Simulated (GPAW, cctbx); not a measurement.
# SrRhS3: deformation density and structure factors from DFT

Question: by how much does bonding change the X-ray structure factors of SrRhS3, and what does a routine refinement make of it?

The cell comes from substitution in a known structure type and wasn't matched to any measured phase. All numbers below are calculated.

## Step 1: Find the equilibrium geometry

The density hangs on the geometry, so cell and atoms are relaxed first, with the symmetry held. The cutoff is set higher than for the density because stress converges slowly with plane waves.

Settings: GPAW 26.7.0, PBE, 570 eV, 3×3×3 k-points, Fermi–Dirac width 0.05 eV, BFGS to 0.03 eV/Å.

```text
cell
1.0
     4.784000000    0.000000000    0.000000000
     0.000000000    4.784000000    0.000000000
     0.000000000    0.000000000    4.784000000
Rh Sr S
1 1 3
Direct
0.500000000 0.500000000 0.500000000
0.000000000 0.000000000 0.000000000
0.000000000 0.500000000 0.500000000
0.500000000 0.000000000 0.500000000
0.500000000 0.500000000 0.000000000
```

```console
$ OMP_NUM_THREADS=1 mpirun -n 4 gpaw python run.py > gpaw.log
```

```text
BFGS:    0      -24.135135        0.050792
BFGS:    1      -24.135241        0.045800
BFGS:    2      -24.135582        0.007601
cell  4.7769 4.7769 4.7769  90.00 90.00 90.00
volume 109.006 A^3, largest force 0.000 eV/A, largest stress 0.06 GPa
```

After 2 steps the volume has changed by -0.4 % and the energy by 0.000 eV; the largest stress left is 0.06 GPa. It took 16 s on 4 cores of Intel(R) Xeon(R) Platinum 8488C (Sapphire Rapids) (shared host), peak memory 0.86 GiB.

Relaxed structure: Pm-3m (no. 221), a = 4.7769 Å, b = 4.7769 Å, c = 4.7769 Å, α = 90.00°, β = 90.00°, γ = 90.00°.

| atom | mult. | x | y | z |
| --- | --- | --- | --- | --- |
| Rh1 | 1 | 1/2 | 1/2 | 1/2 |
| Sr1 | 1 | 0 | 0 | 0 |
| S1 | 3 | 0 | 1/2 | 1/2 |

## Step 2: Density and charge transfer

X-rays see the whole electron density, so the PAW density is rebuilt with its core regions. Subtracting spherical free atoms from the same code cancels the cores and leaves the deformation density Δρ, the part due to bonding.

Settings: PBE, 450 eV, 4×4×4 k-points, Fermi–Dirac width 0.05 eV; primitive cell of 5 atoms.

```console
$ OMP_NUM_THREADS=1 mpirun -n 4 gpaw python run.py > gpaw.log
```

```text
|iter:   1|       0s |  -26.370544 | +0.20 |       |
|iter:   2|       0s |  -25.313217 | -1.21 | -1.02 |
|iter:   3|       1s |  -24.882684 | -0.89 | -1.14 |
...
|iter:   8|       3s |  -24.477452c| -5.15 | -3.13 |
|iter:   9|       3s |  -24.477456c| -6.29 | -3.76 |
|iter:  10|       4s |  -24.477464c| -7.48c| -4.37c|
```

```text
grid (48, 48, 48)  electrons 131.000  moved by bonding 0.842 e
deformation density beyond 0.5 A of the nuclei: max 0.213, min -0.478 e/A^3
atom        x       y       z   Voronoi charge  moment
Rh1    0.5000  0.5000  0.5000      0.206       0.00
Sr2    0.0000  0.0000  0.0000      0.283       0.00
S 3    0.0000  0.5000  0.5000     -0.163       0.00
S 4    0.5000  0.0000  0.5000     -0.163       0.00
S 5    0.5000  0.5000  0.0000     -0.163       0.00
mean inner potential of superposed free atoms 16.227 V
total magnetic moment 0.000 muB
```

Deformation density in a plane through the shortest contact of the Rh atom at the origin, in 0.01 e/Å³ (clipped at ±99); x from -1.6 to 4.0 Å, y from 2.4 down to -2.4 Å:

```text
  0   2   3   0   .   .   3   3   1  -1  -1  -1  -1   0   2   3
  0   1   2  -1   .  -4   1   2   1  -1  -1  -1  -1   0   1   2
  0   0   1   3   3   3   2   1   0   0   0   0   0   0   1   2
  0   0   1   3   5   5   2   1   0   1   2   2   1   0   0   1
  2   1   0  -4 -16 -10  -2   0   2   2   3   3   2   2   1  -1
  3   4  -4  -3   .  -7  -6   0   5   0  -2   .  -2   4   3  -5
  3   6 -13 -56   .   . -40  -2   7  -2   .   .  -5   5   4 -19
  3   4  -4  -3   .  -7  -6   0   5   0  -2   .  -2   4   3  -5
  2   1   0  -4 -16 -10  -2   0   2   2   3   3   2   2   1  -1
  0   0   1   3   5   5   2   1   0   1   2   2   1   0   0   1
  0   0   1   3   3   3   2   1   0   0   0   0   0   0   1   2
  0   1   2  -1   .  -4   1   2   1  -1  -1  -1  -1   0   1   2
  0   2   3   0   .   .   3   3   1  -1  -1  -1  -1   0   2   3
```

Atoms in or within 0.15 Å of the plane: Rh (0.0, 0.0), S (2.4, 0.0), S (0.0, 2.4), S (0.0, -2.4) Å. Dots mark points within about 0.45 Å of a nucleus; large values next to them are atomic features.

S gains most (-0.16 e) and Sr loses most (+0.28 e), as electronegativity suggests. Such charges fall far short of formal ones, since overlapping free atoms already put density on their neighbours. Along the shortest contact from the Rh atom at the map's origin, Rh–S at 2.39 Å, Δρ is +0.05 e/Å³ at the midpoint and highest, +0.07, 1.37 Å from Rh (points within 0.5 Å of a nucleus left out): a modest build-up. At the midpoints of other shortest contacts it is 0.00 (Sr–S, 3.38 Å) and 0.00 (S–S, 3.38 Å) e/Å³. Point values carry grid noise of about 0.01 e/Å³. The run needed 10 iterations, 9.8 s.

## Step 3: Structure factors

The Fourier components of Δρ, added to those of the free atoms, give the static X-ray structure factors; the Mott–Bethe relation turns them into the Fourier components V of the potential that fast electrons feel.

```text
static structure factors of the conventional cell: F in electrons, V (Mott-Bethe) in volts
   h  k  l      d  |F| table  |F| free   |F| DFT   change   |V| free  |V| DFT  change %
   0  1  0  4.7769    21.390    21.311    21.400    0.089     1.621    1.535     -5.3
   0  1  1  3.3778    58.735    58.706    58.471   -0.235     3.979    4.092      2.8
   1  1  1  2.7579    28.519    28.625    28.989    0.365     3.958    3.842     -2.9
   0  2  0  2.3884    97.738    97.727    97.692   -0.034     7.982    7.990      0.1
   0  2  1  2.1363    15.868    15.858    15.721   -0.137     1.371    1.397      1.9
   1  2  1  1.9502    50.730    50.671    50.662   -0.008     2.611    2.613      0.1
   0  2  2  1.6889    84.195    84.232    84.013   -0.219     5.609    5.636      0.5
   1  2  2  1.5923    13.489    13.491    13.400   -0.091     1.014    1.023      1.0
   0  3  0  1.5923    13.489    13.491    13.373   -0.118     1.014    1.026      1.2
   0  3  1  1.5106    45.345    45.357    45.324   -0.032     2.077    2.080      0.1
   1  3  1  1.4403    20.899    20.908    20.810   -0.098     1.753    1.761      0.5
   2  2  2  1.3790    76.203    76.244    76.139   -0.106     4.378    4.387      0.2
   0  3  2  1.3249    12.120    12.142    12.158    0.016     0.801    0.800     -0.1
   1  3  2  1.2767    41.502    41.550    41.546   -0.004     1.744    1.745      0.0
```

The largest X-ray change is +0.36 e on 111, 1.3 % of |F|. For electrons V goes as (Z − F)/g², so a change of F counts against Z − F, which is small at low angle and wherever the atoms' terms cancel: |V| of 010 moves by -5.3 % (1.62 to 1.53 V) against +0.4 % in |F|. The tabulated Hartree–Fock atoms differ from the free DFT atoms by up to 0.11 e, so the choice of reference atom matters too.

## Step 4: What a spherical-atom refinement makes of it

Routine crystallography fits spherical atoms. To see the bias, intensities are simulated from tabulated atoms plus the DFT change ΔF, so that bonding alone can misfit (4944 reflections of the full sphere, merged to the counts below, to 0.45 Å, 0.5 % proportional noise plus counting noise, assumed isotropic U as listed, Δρ smeared by the mean U) and refined with cctbx over different ranges.

| range | data | R1 | GooF | U Rh1 (true 0.008) | U Sr1 (true 0.0085) | U S1 (true 0.0115) | largest shift (Å) | Δρ max, min (e/Å³) |
| --- | --- | --- | --- | --- | --- | --- | --- | --- |
| all data | 163 | 0.0027 | 1.24 | 0.0080 | 0.0085 | 0.0115 | 0.0000 | 0.10, -0.31 |
| low resolution, d > 0.84 | 34 | 0.0021 | 1.71 | 0.0079 | 0.0084 | 0.0114 | 0.0000 | 0.05, -0.09 |
| high order, d < 0.75 | 118 | 0.0029 | 0.99 | 0.0080 | 0.0085 | 0.0115 | 0.0000 | 0.11, -0.15 |
| occupancies free, d > 0.7 | 54 | 0.0023 | 1.58 | 0.0079 | 0.0085 | 0.0115 | 0.0000 | 0.08, -0.17 |

With all data GooF is 1.24, diluted by the many high-angle data; the misfit shows at low resolution; the top residual peak, near noise level, lies 0.79 Å from Sr and 2.87 Å from S. No U is off by more than 3 s.u. at low resolution. Symmetry fixes every coordinate, so the shifts are zero by construction. With Rh1 held at 1 and the scale free, the other occupancies refine to Sr1 1.003(0.001) and S1 1.001(0.002), within three s.u. of full.

## Step 5: Answer

Bonding moves 0.84 e in the primitive cell of SrRhS3 and changes the structure factors of the conventional cell in the table above by at most 0.36 e (111, 1.3 %). The shortest bond, Rh–S, has Δρ = +0.05 e/Å³ at its midpoint. With all data GooF is 1.24, diluted by the many high-angle data. Limits: static density, frozen cores, no spin–orbit coupling.

[Outputs are excerpts: Python notices, other lines and further rows are left out; steps that failed or that the build refused (PBEsol, TPSS) are not shown.]

[Logs are printed without paths, hosts, clocks, repeated set-up lines and the standing remarks that a program may print on its own settings, such as how far it seeks lower states.]
